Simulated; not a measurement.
# SbI3 monolayer in a perpendicular field

Aim: how the SbI3 monolayer screens a field along its normal, and what the field does to its bands. A positive field points along +c.

Method: plane-wave DFT, PBE-D3(BJ), built-in PAW (set soft_1); PAW set soft_1.

**1. Set-up**

The cell holds 8 atoms: 6 I and 2 Sb. Cell: a = 6.907 Å, b = 6.907 Å, c = 37.249 Å, α = 90.0°, β = 90.0°, γ = 120.0°. Vacuum lies along c.

**2. Relaxation**

The starting cell is a guess, so the in-plane lattice and the atoms are relaxed first, with the slab cut off from its images along the normal.

input.yaml

```yaml
crystal:
  lattice:
    - [6.90675, 0.0, 0.0]
    - [-3.453375, 5.9814209576, 0.0]
    - [0.0, 0.0, 37.2494780018]
  atoms:
    - { symbol: I, position: [0.64, 0.0, 0.4577245351] }
    - { symbol: I, position: [0.0, 0.64, 0.4577245351] }
    - { symbol: I, position: [0.36, 0.36, 0.4577245351] }
    - { symbol: Sb, position: [0.3333333333, 0.6666666667, 0.5] }
    - { symbol: Sb, position: [0.6666666667, 0.3333333333, 0.5] }
    - { symbol: I, position: [0.36, 0.0, 0.5422754649] }
    - { symbol: I, position: [0.0, 0.36, 0.5422754649] }
    - { symbol: I, position: [0.64, 0.64, 0.5422754649] }
  periodic: [true, true, false]
kpoints:
  mp_grid: { grid: [6, 6, 1] }
hamiltonian:
  xc: pbe
  dispersion: d3bj
  pseudopotentials: { kind: paw, paw: { folder: soft_1 } }
scf:
  occupations: { method: fermi_dirac, width: 0.05 }
  convergence: { dr2_threshold: 1.0e-09 }
relax:
  f_tol: 0.004
  max_steps: 90
  cell: {}
output:
  write_potential: true
  write_density: true
  volumetric_format: npy
```

The run is started by

```
$ dft run input.yaml --threads 4 --pin off --max-ram 6144MiB --backend cpu --events-out ev --progress --plain --runs-dir out
```

The runs that follow: single point, field 0; atoms held, field 0.1 V/Å; single point, field -0.1 V/Å; response, atoms held. Settings of the main run: cutoff 420 eV, 12×12×1 k-mesh, smearing width 0.02585 eV, 1 layers, stack SbI3 monolayer, PAW set soft 1.

**Question.** What will these runs give for the gap without field; and equivalent conductor thickness, atoms held?

The induced dipole equals that of a perfect conductor 5.73 Å thick, while the outer atoms lie 3.58 Å apart; an out-of-plane ε follows only once a thickness t is chosen, by 1 − 1/ε = 5.73 Å / t. The gap stays within 0.01 eV of 2.19 eV over the fields run, up to 0.1 V/Å in size. Semilocal functionals give gaps that are too small, and excitons are not included.

| Property | Result |
| --- | --- |
| gap without field | 2.19 eV |
| ionisation energy, upper face | 6.08 eV |
| electron affinity, upper face | 3.89 eV |
| equivalent conductor thickness, atoms held | 5.73 Å |

Spin-orbit coupling is left out, which matters for the bands of elements this heavy.

Measured cost of this study's runs, whether or not they are used above (PBE-D3(BJ), SbI3, 8 atoms, cutoff 420 eV), all on 4 threads of Intel Xeon Platinum 8375C at 2.90GHz (Ice Lake), shared host:

| run | k-mesh | runs | wall time |
| --- | --- | --- | --- |
| cell relaxation | 6×6×1 | 1 | 73 s |
| SCF, bands and DOS | 12×12×1 | 1 | 64 s |
| SCF and bands | 12×12×1 | 2 | 63 to 64 s each |

[Logs are printed without paths, hosts, clocks, repeated set-up lines and the standing remarks that a program may print on its own settings, such as how far it seeks lower states.]

[Hosts, paths, dates, database ids (printed as entryN), source tags and the programs' standing remarks are cut or masked in the printed files.]

[Maps of the electrostatic potential energy from the program leave out the sawtooth potential of an applied field or a dipole correction, so their vacuum need not be flat; planar profiles and work functions include it.]
